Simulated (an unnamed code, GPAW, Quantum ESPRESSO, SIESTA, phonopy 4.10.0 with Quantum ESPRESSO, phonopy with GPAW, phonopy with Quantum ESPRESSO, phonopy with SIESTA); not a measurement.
## SrTlI3 (Pm-3m): zone-centre modes from displaced atoms

Is this structure of SrTlI3 (Pm-3m) stable at the zone centre, and do the programs agree?

Main program and level: Quantum ESPRESSO 7.5; DFT LDA, scalar-relativistic, plane waves, JTH PAW pseudopotentials (first level).

The structure was built from a prototype and need not be the compound's stable phase.

### Step 1. The starting structure

The structure is cubic, space group Pm-3m (No. 221). Conventional cell: a = 6.625 Å, b = 6.625 Å, c = 6.625 Å, α = 90.00°, β = 90.00°, γ = 90.00°. Nearest to Tl lie 12 I at 4.68 Å. Nearest to Sr lie 6 I at 3.31 Å. I has 2 Sr at 3.31 Å nearest. Farther neighbours and most contacts between anions are not listed.

### Step 2. A first look

A cheap run with smearing and empty bands tells whether the crystal has a gap, which sets the smearing width and the k meshes later on.

This step: DFT LDA, scalar-relativistic, plane waves, PAW; PAW set soft_1 (unnamed code).

input.yaml reads:

```yaml
crystal:
  lattice:
    - [6.6248, 0.0, 0.0]
    - [0.0, 6.6248, 0.0]
    - [0.0, 0.0, 6.6248]
  atoms:
    - { symbol: Tl, position: [0.0, 0.0, 0.0] }
    - { symbol: Sr, position: [0.5, 0.5, 0.5] }
    - { symbol: I, position: [0.5, 0.5, 0.0] }
    - { symbol: I, position: [0.5, 0.0, 0.5] }
    - { symbol: I, position: [0.0, 0.5, 0.5] }
kpoints:
  mp_grid: { grid: [4, 4, 4] }
hamiltonian:
  xc: lda
  pseudopotentials: { kind: paw, paw: { folder: soft_1 }, xc_functional: pbe }
scf:
  occupations: { method: gaussian, width: 0.1 }
output:
  forces: true
  stress: true
  eigenvalues: true
```

Run with:

```console
dft run input.yaml --threads 4 --pin off --max-ram 9216MiB --backend cpu --events-out ev --progress --plain --runs-dir out
```

Numbers of over 12 decimals in the logs are rounded to 6 here.

The log of the run:

```text
Engine: dft, aarch64-unknown-linux-gnu
Pseudopotentials: kind: paw
Pseudopotential: Tl, paw, valence charge 13, recommended cutoff 420 eV (normal), soft_1/Tl.paw
Pseudopotential: Sr, paw, valence charge 10, recommended cutoff 420 eV (normal), soft_1/Sr.paw
Pseudopotential: I, paw, valence charge 17, recommended cutoff 420 eV (normal), soft_1/I.paw
Functional definition: SPW92
  exchange = slater_x
  correlation = pw_c
Crystal: 5 atoms, lattice volume = 290.749 Å³
Basis set: ecut = 420 eV, 5695 PW (Γ)
Bands: 45, of which v1, the nominal top of the filled ones, is band 37 counted from 1 (36 counted from 0)
Symmetry: 48 space group operations
Space group: Pm-3m (ITA 221), of the structure as read, at distance tolerance 6.6e-5 Å
k-points: 10 of 64
Non-local potential: Tl, projectors of the file, l = 0: 2, l = 1: 2, l = 2: 2, l = 3: 1
Non-local potential: Sr, projectors of the file, l = 0: 3, l = 1: 2, l = 2: 2
[...]
--- Forces (eV/Å), atoms counted from 1 ---
  atom   1  Tl    -0.00000000     0.00000000     0.00000000
  atom   2  Sr    -0.00000000     0.00000000     0.00000000
  atom   3  I      0.00000000     0.00000000     0.00000000
  atom   4  I     -0.00000000    -0.00000000     0.00000000
  atom   5  I      0.00000000     0.00000000     0.00000000
  max |Σ_I F_I| component: 2.92e-29 eV/Å
--- Stress (GPa, compression-positive) ---
       -2.462576      -0.000000       0.000000
        0.000000      -2.462576       0.000000
        0.000000       0.000000      -2.462576
  P = ⅓ Tr σ = -2.4626 GPa (-24.626 kbar)
--- Band table (eV; the first three rows and the last of 10) ---
  k-point 0: bands = [... 33 lower, 1.2059, 1.3145, 1.3145, 1.3145, 4.7515, 4.7515, 4.7515, 5.4232, ... 2 higher]
  k-point 1: bands = [... 33 lower, 1.0798, 1.1635, 1.2942, 1.2942, 4.2323, 4.6128, 4.6128, 5.7570, ... 2 higher]
  k-point 2: bands = [... 33 lower, 0.9326, 1.1227, 1.3055, 1.3055, 3.8896, 4.4944, 4.4944, 5.7975, ... 2 higher]
  k-point 9: bands = [... 33 lower, 0.4298, 1.6303, 1.6303, 1.6303, 4.7190, 4.7190, 4.7190, 7.0259, ... 2 higher]
[key lines of the parts left out:]
SCF converged after 9 iterations
Free energy (F): -36664.868788 eV
Fermi energy:    2.762182 eV
```

Run time: 1.9 s. Hardware: 4 threads of Arm Neoverse V2, shared host; peak memory 0.61 GiB.

Worked out from the results:

| Item | Value |
| --- | --- |
| pressure | -2.463 GPa |
| gap on the k-mesh | 2.259 eV |
| volume per atom | 58.15 Å³ |

A gap of 2.3 eV opens on this mesh, so the crystal is taken as an insulator; the start stands at -2.5 GPa.

### Step 3. The level's own cell, Quantum ESPRESSO LDA

A level has its own equilibrium cell, which is sought here; levels that aren't relaxed below take the first one's cell. Plane waves with JTH PAW potentials: the basis doesn't move with the atoms and converges with the cutoff.

This step: DFT LDA, scalar-relativistic, plane waves, JTH PAW pseudopotentials (Quantum ESPRESSO 7.5).

relax.py reads:

```python
import os
import numpy as np
from ase.io import read, write
from ase.calculators.espresso import Espresso, EspressoProfile
from ase.constraints import FixSymmetry
from ase.optimize import BFGS
from ase.filters import FrechetCellFilter

def calculator(label):
    return Espresso(profile=EspressoProfile(command='mpirun -n 4 pw.x -nk 4', pseudo_dir=os.path.abspath('pseudo')), directory=label,
                    pseudopotentials={'Tl': 'Tl.upf', 'Sr': 'Sr.upf', 'I': 'I.upf'}, kpts=(4, 4, 4),
                    input_data=dict(ecutwfc=54.0, ecutrho=270.0, occupations='smearing', smearing='gaussian', degauss=0.002, conv_thr=1e-10,
                                    mixing_beta=0.7, electron_maxstep=200, tprnfor=True, tstress=True))

atoms = read('POSCAR')
atoms.set_constraint(FixSymmetry(atoms, symprec=1e-3))
atoms.calc = calculator('relax')
opt = BFGS(FrechetCellFilter(atoms), trajectory='relax.traj')
if not opt.run(fmax=0.002, steps=80):
    raise RuntimeError('relaxation not converged')
print('cell', atoms.cell.cellpar().round(4), 'volume per atom', round(atoms.get_volume() / len(atoms), 4))
```

POSCAR reads:

```
Tl Sr I 
 1.0000000000000000
     6.6247999999999996    0.0000000000000000    0.0000000000000000
     0.0000000000000000    6.6247999999999996    0.0000000000000000
     0.0000000000000000    0.0000000000000000    6.6247999999999996
 Tl  Sr  I  
   1   1   3
Direct
  0.0000000000000000  0.0000000000000000  0.0000000000000000
  0.5000000000000000  0.5000000000000000  0.5000000000000000
  0.5000000000000000  0.5000000000000000  0.0000000000000000
  0.5000000000000000  0.0000000000000000  0.5000000000000000
  0.0000000000000000  0.5000000000000000  0.5000000000000000
```

Run with:

```console
python relax.py
```

The log of the run:

```text
[clock times left out]
Step          Energy          fmax
BFGS:    0   -29521.844071        0.914796
BFGS:    1   -29521.878676        0.893189
BFGS:    2   -29522.287391        0.483084
BFGS:    3   -29522.399578        0.102635
BFGS:    4   -29522.406177        0.014852
BFGS:    5   -29522.406034        0.000297
cell [ 6.137  6.137  6.137 90.    90.    90.   ] volume per atom 46.2264
```

Step by step:

```csv
step,energy less that of the first step (eV),volume (Å³)
1,0.0000,290.75
2,-0.0346,288.48
3,-0.4433,255.86
4,-0.5555,226.92
5,-0.5621,231.75
6,-0.5620,231.13
```

```csv
"conventional cell, symmetrised",before,after,change
a (Å),6.625,6.137,-7.4 %
b (Å),6.625,6.137,-7.4 %
c (Å),6.625,6.137,-7.4 %
volume (Å³/atom),58.15,46.23,-20.5 %
```

Final coordinates:

```xyz
5
Lattice="6.1370 0.0000 0.0000 0.0000 6.1370 0.0000 0.0000 0.0000 6.1370" Properties=species:S:1:pos:R:3 pbc="T T T"
Tl    0.0000    0.0000    0.0000
Sr    3.0685    3.0685    3.0685
I     3.0685    3.0685    0.0000
I     3.0685    0.0000    3.0685
I     0.0000    3.0685    3.0685
```

Worked out from the results:

| Property | Result |
| --- | --- |
| volume per atom | 46.23 Å³ |

The cutoff is raised for this step, since the stress converges more slowly than the forces and a low one would shrink the cell.

### Step 4. Displaced cells, Quantum ESPRESSO LDA (own cell)

At the zone centre all cells move alike, so single atoms of the unit cell are moved, by 0.01 Å along the few directions that symmetry leaves unlike.

forces.py reads:

```python
import os
import numpy as np
from ase.io import read, write
from ase.calculators.espresso import Espresso, EspressoProfile
from glob import glob

def calculator(label):
    return Espresso(profile=EspressoProfile(command='mpirun -n 4 pw.x -nk 4', pseudo_dir=os.path.abspath('pseudo')), directory=label,
                    pseudopotentials={'Tl': 'Tl.upf', 'Sr': 'Sr.upf', 'I': 'I.upf'}, kpts=(4, 4, 4),
                    input_data=dict(ecutwfc=40.0, ecutrho=200.0, occupations='smearing', smearing='gaussian', degauss=0.002, conv_thr=1e-10,
                                    mixing_beta=0.7, electron_maxstep=200, tprnfor=True, tstress=False))

forces = []
for name in sorted(glob('POSCAR-*')):
    atoms = read(name, format='vasp')
    atoms.calc = calculator(name.replace('POSCAR', 'disp'))
    forces.append(atoms.get_forces())
    print(name, 'energy', round(atoms.get_potential_energy(), 6), 'eV  largest force', round(float(abs(forces[-1]).max()), 5), 'eV/A', flush=True)
np.save('forces.npy', np.array(forces))
```

POSCAR reads:

```
Tl Sr I 
 1.0000000000000000
     6.1369604000000022    0.0000000000000000    0.0000000000000000
     0.0000000000000000    6.1369604000000022    0.0000000000000000
     0.0000000000000000    0.0000000000000000    6.1369604000000022
 Tl  Sr  I  
   1   1   3
Direct
  0.0000000000000000  0.0000000000000000  0.0000000000000000
  0.5000000000000000  0.5000000000000000  0.5000000000000000
  0.5000000000000000  0.5000000000000000  0.0000000000000000
  0.5000000000000000  0.0000000000000000  0.5000000000000000
  0.0000000000000000  0.5000000000000000  0.5000000000000000
```

displace.py reads:

```python
import phonopy
from phonopy.interface.calculator import read_crystal_structure, write_supercells_with_displacements

cell, info = read_crystal_structure('POSCAR', interface_mode='vasp')
ph = phonopy.Phonopy(cell, supercell_matrix=[1, 1, 1], primitive_matrix='P')
ph.generate_displacements(distance=0.01)
write_supercells_with_displacements('vasp', ph.supercell, ph.supercells_with_displacements)
ph.save('phonopy_disp.yaml')
print(len(ph.supercells_with_displacements), 'displaced supercells of', len(ph.supercell), 'atoms')
```

Run with:

```console
python displace.py
python forces.py
```

The log of the run:

```text
POSCAR-001 energy -29522.378785 eV  largest force 0.0081 eV/A
POSCAR-002 energy -29522.378483 eV  largest force 0.0585 eV/A
POSCAR-003 energy -29522.378583 eV  largest force 0.0485 eV/A
```

The largest force components lie between 0.0081 and 0.059 eV/Å. The forces are taken at 40 Ry, well under the cutoff of the relaxation, so they carry a larger basis error.

### Step 5. Force constants by phonopy, Quantum ESPRESSO LDA (own cell)

Forces over shifts give the constants, symmetry fills in the rest, and the drift of the forces is removed so that the acoustic modes vanish at Γ.

phonons.py reads:

```python
import numpy as np
import phonopy

ph = phonopy.load('phonopy_disp.yaml', produce_fc=False, is_nac=False)
f = np.load('forces.npy')
ph.forces = f - f.mean(axis=1, keepdims=True)
ph.produce_force_constants()
ph.symmetrize_force_constants()
ph.run_qpoints([[0, 0, 0]])
print('THz', np.round(ph.qpoints.frequencies[0], 3))
ph.set_irreps([0, 0, 0], degeneracy_tolerance=0.05)
ph.show_irreps()
```

Run with:

```console
python phonons.py
```

The log of the run:

```text
THz [-1.347 -1.347 -1.347 -0.924 -0.924 -0.924 -0.    -0.     0.     0.742
  0.742  0.742  5.255  5.255  5.255]

-------------------------------
  Irreducible representations
-------------------------------
q-point: [0. 0. 0.]
Point group: m-3m
Point group at q-point: m-3m

Original rotation matrices:

     1         2         3         4         5         6
 --------  --------  --------  --------  --------  --------
  1  0  0  -1  0  0   0 -1  0   0  1  0  -1  0  0   1  0  0
  0  1  0   0 -1  0   1  0  0  -1  0  0   0 -1  0   0  1  0
  0  0  1   0  0 -1   0  0  1   0  0 -1   0  0  1   0  0 -1

     7         8         9        10        11        12
 --------  --------  --------  --------  --------  --------
  0  1  0   0 -1  0   1  0  0  -1  0  0   0 -1  0   0  1  0
 -1  0  0   1  0  0   0 -1  0   0  1  0  -1  0  0   1  0  0
  0  0  1   0  0 -1   0  0 -1   0  0  1   0  0 -1   0  0  1

    13        14        15        16        17        18
 --------  --------  --------  --------  --------  --------
 -1  0  0   1  0  0   0  1  0   0 -1  0   0  0  1   0  0 -1
  0  1  0   0 -1  0   1  0  0  -1  0  0   1  0  0  -1  0  0
  0  0 -1   0  0  1   0  0 -1   0  0  1   0  1  0   0 -1  0

    19        20        21        22        23        24
 --------  --------  --------  --------  --------  --------
  0  0  1   0  0 -1   0  0  1   0  0 -1   0  0  1   0  0 -1
  0 -1  0   0  1  0  -1  0  0   1  0  0   0  1  0   0 -1  0
  1  0  0  -1  0  0   0 -1  0   0  1  0  -1  0  0   1  0  0

    25        26        27        28        29        30
 --------  --------  --------  --------  --------  --------
  0  0 -1   0  0  1   0  0 -1   0  0  1   0  0 -1   0  0  1
  1  0  0  -1  0  0   0 -1  0   0  1  0  -1  0  0   1  0  0
  0 -1  0   0  1  0  -1  0  0   1  0  0   0  1  0   0 -1  0

    31        32        33        34        35        36
 --------  --------  --------  --------  --------  --------
  0  0 -1   0  0  1   0  1  0   0 -1  0   1  0  0  -1  0  0
[...]
37        38        39        40        41        42
 --------  --------  --------  --------  --------  --------
[...]
43        44        45        46        47        48
 --------  --------  --------  --------  --------  --------
[...]
Transformation matrix:

 1.000  0.000  0.000
 0.000  1.000  0.000
 0.000  0.000  1.000

Rotation matrices after transformation matrix:

     E         i        C4        S4       C4^2       sgh
 --------  --------  --------  --------  --------  --------
[...]
C4        S4       C4^2       sgh       C2        sgd
 --------  --------  --------  --------  --------  --------
[...]
C4^2       sgh       C2        sgd       C3        S6
 --------  --------  --------  --------  --------  --------
[...]
C2        sgd       C3        S6        C4        S4
 --------  --------  --------  --------  --------  --------
[...]
C3        S6        C2        sgd       C3        S6
 --------  --------  --------  --------  --------  --------
[...]
C4        S4        C3        S6        C4        S4
 --------  --------  --------  --------  --------  --------
[...]
0  1  0   0 -1  0   0  0  1   0  0 -1   0  0  1   0  0 -1
  1  0  0  -1  0  0   1  0  0  -1  0  0   0 -1  0   0  1  0

    C3        S6        C2        sgd       C3        S6
 --------  --------  --------  --------  --------  --------
  0 -1  0   0  1  0  -1  0  0   1  0  0   0 -1  0   0  1  0
  0  0  1   0  0 -1   0  0  1   0  0 -1   0  0 -1   0  0  1
 -1  0  0   1  0  0   0  1  0   0 -1  0   1  0  0  -1  0  0

    C2        sgd       C3        S6        C4        S4
 --------  --------  --------  --------  --------  --------
 -1  0  0   1  0  0   0  1  0   0 -1  0   1  0  0  -1  0  0
  0  0 -1   0  0  1   0  0 -1   0  0  1   0  0 -1   0  0  1
  0 -1  0   0  1  0  -1  0  0   1  0  0   0  1  0   0 -1  0

Character table:

  1 (  -1.347): T1u
    ( 3,   0.0) ( 3, 180.0) ( 1,   0.0) ( 1, 180.0) ( 1, 180.0) ( 1,   0.0)
    ( 1,   0.0) ( 1, 180.0) ( 1, 180.0) ( 1,   0.0) ( 1, 180.0) ( 1,   0.0)
    ( 1, 180.0) ( 1,   0.0) ( 1, 180.0) ( 1,   0.0) ( 0,   0.0) ( 0,   0.0)
    ( 1, 180.0) ( 1,   0.0) ( 0,   0.0) ( 0,   0.0) ( 1,   0.0) ( 1, 180.0)
    ( 0,   0.0) ( 0,   0.0) ( 1, 180.0) ( 1,   0.0) ( 0,   0.0) ( 0,   0.0)
    ( 1,   0.0) ( 1, 180.0) ( 0,   0.0) ( 0,   0.0) ( 1,   0.0) ( 1, 180.0)
    ( 0,   0.0) ( 0,   0.0) ( 1, 180.0) ( 1,   0.0) ( 0,   0.0) ( 0,   0.0)
    ( 1, 180.0) ( 1,   0.0) ( 0,   0.0) ( 0,   0.0) ( 1,   0.0) ( 1, 180.0)

  4 (  -0.924): T2u
    ( 3,   0.0) ( 3, 180.0) ( 1, 180.0) ( 1,   0.0) ( 1, 180.0) ( 1,   0.0)
    ( 1, 180.0) ( 1,   0.0) ( 1, 180.0) ( 1,   0.0) ( 1,   0.0) ( 1, 180.0)
    ( 1, 180.0) ( 1,   0.0) ( 1,   0.0) ( 1, 180.0) ( 0,   0.0) ( 0,   0.0)
    ( 1,   0.0) ( 1, 180.0) ( 0,   0.0) ( 0,   0.0) ( 1, 180.0) ( 1,   0.0)
    ( 0,   0.0) ( 0,   0.0) ( 1,   0.0) ( 1, 180.0) ( 0,   0.0) ( 0,   0.0)
    ( 1, 180.0) ( 1,   0.0) ( 0,   0.0) ( 0,   0.0) ( 1, 180.0) ( 1,   0.0)
    ( 0,   0.0) ( 0,   0.0) ( 1,   0.0) ( 1, 180.0) ( 0,   0.0) ( 0,   0.0)
    ( 1,   0.0) ( 1, 180.0) ( 0,   0.0) ( 0,   0.0) ( 1, 180.0) ( 1,   0.0)

  7 (  -0.000): T1u
[...]
10 (   0.742): T1u
[...]
13 (   5.255): T1u
    ( 3,   0.0) ( 3, 180.0) ( 1,   0.0) ( 1, 180.0) ( 1, 180.0) ( 1,   0.0)
    ( 1,   0.0) ( 1, 180.0) ( 1, 180.0) ( 1,   0.0) ( 1, 180.0) ( 1,   0.0)
    ( 1, 180.0) ( 1,   0.0) ( 1, 180.0) ( 1,   0.0) ( 0,   0.0) ( 0,   0.0)
    ( 1, 180.0) ( 1,   0.0) ( 0,   0.0) ( 0,   0.0) ( 1,   0.0) ( 1, 180.0)
    ( 0,   0.0) ( 0,   0.0) ( 1, 180.0) ( 1,   0.0) ( 0,   0.0) ( 0,   0.0)
    ( 1,   0.0) ( 1, 180.0) ( 0,   0.0) ( 0,   0.0) ( 1,   0.0) ( 1, 180.0)
    ( 0,   0.0) ( 0,   0.0) ( 1, 180.0) ( 1,   0.0) ( 0,   0.0) ( 0,   0.0)
    ( 1, 180.0) ( 1,   0.0) ( 0,   0.0) ( 0,   0.0) ( 1,   0.0) ( 1, 180.0)
```

Numbers from this step:

* highest optical zone-centre mode (no LO-TO term): 175.3 cm⁻¹
* lowest optical zone-centre mode: -44.94 cm⁻¹

No LO-TO term; unit eigenvectors of the mass-weighted matrix. The modes at Γ (shares of kinetic energy by element, %) (negative means imaginary):

```csv
mode,frequency (cm⁻¹),symmetry,Tl %,Sr %,I %
1,-44.9,T1u,58,0,42
2,-44.9,T1u,58,0,42
3,-44.9,T1u,58,0,42
4,-30.8,T2u,0,0,100
5,-30.8,T2u,0,0,100
6,-30.8,T2u,0,0,100
7,0.0,T1u,30,13,57
8,0.0,T1u,30,13,57
9,0.0,T1u,30,13,57
10,24.7,T1u,12,35,54
11,24.7,T1u,12,35,54
12,24.7,T1u,12,35,54
13,175.3,T1u,0,52,48
14,175.3,T1u,0,52,48
15,175.3,T1u,0,52,48
```

Displacements in mode 3 (-44.9 cm⁻¹), the largest set to 1:
```
Tl1  0.00  1.00 -0.06
Sr2  0.00  0.00  0.00
I3   0.00 -0.76  0.01
I4   0.00 -0.09  0.05
I5   0.00 -0.76  0.05
```

Displacements in mode 14 (175.3 cm⁻¹), the largest set to 1:
```
Tl1  0.00  0.00  0.00
Sr2  0.00 -0.17  1.00
I3   0.00 -0.01 -0.79
I4   0.00  0.13  0.05
I5   0.00 -0.01  0.05
```

The lowest optical mode at Γ is imaginary, 45i cm⁻¹.

### Step 6. Displaced cells, SIESTA LDA TZP

Strictly confined atomic orbitals (TZP) keep the basis small; forces then carry an error of the basis and a ripple from the real-space grid.

This step: DFT LDA, numerical atomic orbitals (TZP), PseudoDojo norm-conserving pseudopotentials converted to PSML (SIESTA 5.4.2).

forces.py reads:

```python
import os
import numpy as np
from ase.io import read, write
from ase.units import Rydberg
from ase.calculators.siesta import Siesta
from ase.calculators.siesta.parameters import Species
from glob import glob

def calculator(label):
    return Siesta(label='siesta', directory=label, command='mpirun -n 4 siesta < PREFIX.fdf > PREFIX.out', xc='PW92', basis_set='TZP',
                  energy_shift=0.002 * Rydberg, mesh_cutoff=800 * Rydberg, spin='non-polarized', pseudo_path=os.path.abspath('pseudo'), symlink_pseudos=True,
                  species=[Species(symbol=e, basis_set='TZP', pseudopotential=e + '.psml') for e in ['Tl', 'Sr', 'I']],
                  fdf_arguments={'kgrid.MonkhorstPack': ['4 0 0 0.0', '0 4 0 0.0', '0 0 4 0.0'], 'SCF.DM.Tolerance': 1e-6, 'MaxSCFIterations': 200, 'SCF.MustConverge': True,
                                 'ElectronicTemperature': '0.01 eV', 'SCF.Mixer.Weight': 0.2, 'SCF.Mixer.History': 8, 'Diag.ParallelOverK': True,
                                 'Grid.CellSampling': ['0.5 0.5 0.0', '0.5 0.0 0.5', '0.0 0.5 0.5']})

forces = []
for name in sorted(glob('POSCAR-*')):
    atoms = read(name, format='vasp')
    atoms.calc = calculator(name.replace('POSCAR', 'disp'))
    forces.append(atoms.get_forces())
    print(name, 'energy', round(atoms.get_potential_energy(), 6), 'eV  largest force', round(float(abs(forces[-1]).max()), 5), 'eV/A', flush=True)
np.save('forces.npy', np.array(forces))
```

POSCAR is that of step 4.

displace.py is that of step 4.

Run with:

```console
python displace.py
python forces.py
```

The log of the run:

```text
POSCAR-001 energy -3648.707067 eV  largest force 0.00593 eV/A
POSCAR-002 energy -3648.706631 eV  largest force 0.09194 eV/A
POSCAR-003 energy -3648.706799 eV  largest force 0.07217 eV/A
```

Worked out from the results:

| Quantity | Value |
| --- | --- |
| net force left over, by displaced cell | 6.00e-5, 6.00e-5, 7.00e-5 eV/Å |

The largest force components lie between 0.0059 and 0.092 eV/Å.

(Part 1 of 2 ends here.)

[Host names and launcher messages were left out of these logs when they were recorded.]

[Logs are printed without paths, hosts, clocks, repeated set-up lines and the standing remarks that a program may print on its own settings, such as how far it seeks lower states.]

[Hosts, paths, dates, database ids (printed as entryN), source tags and the programs' standing remarks are cut or masked in the printed files.]
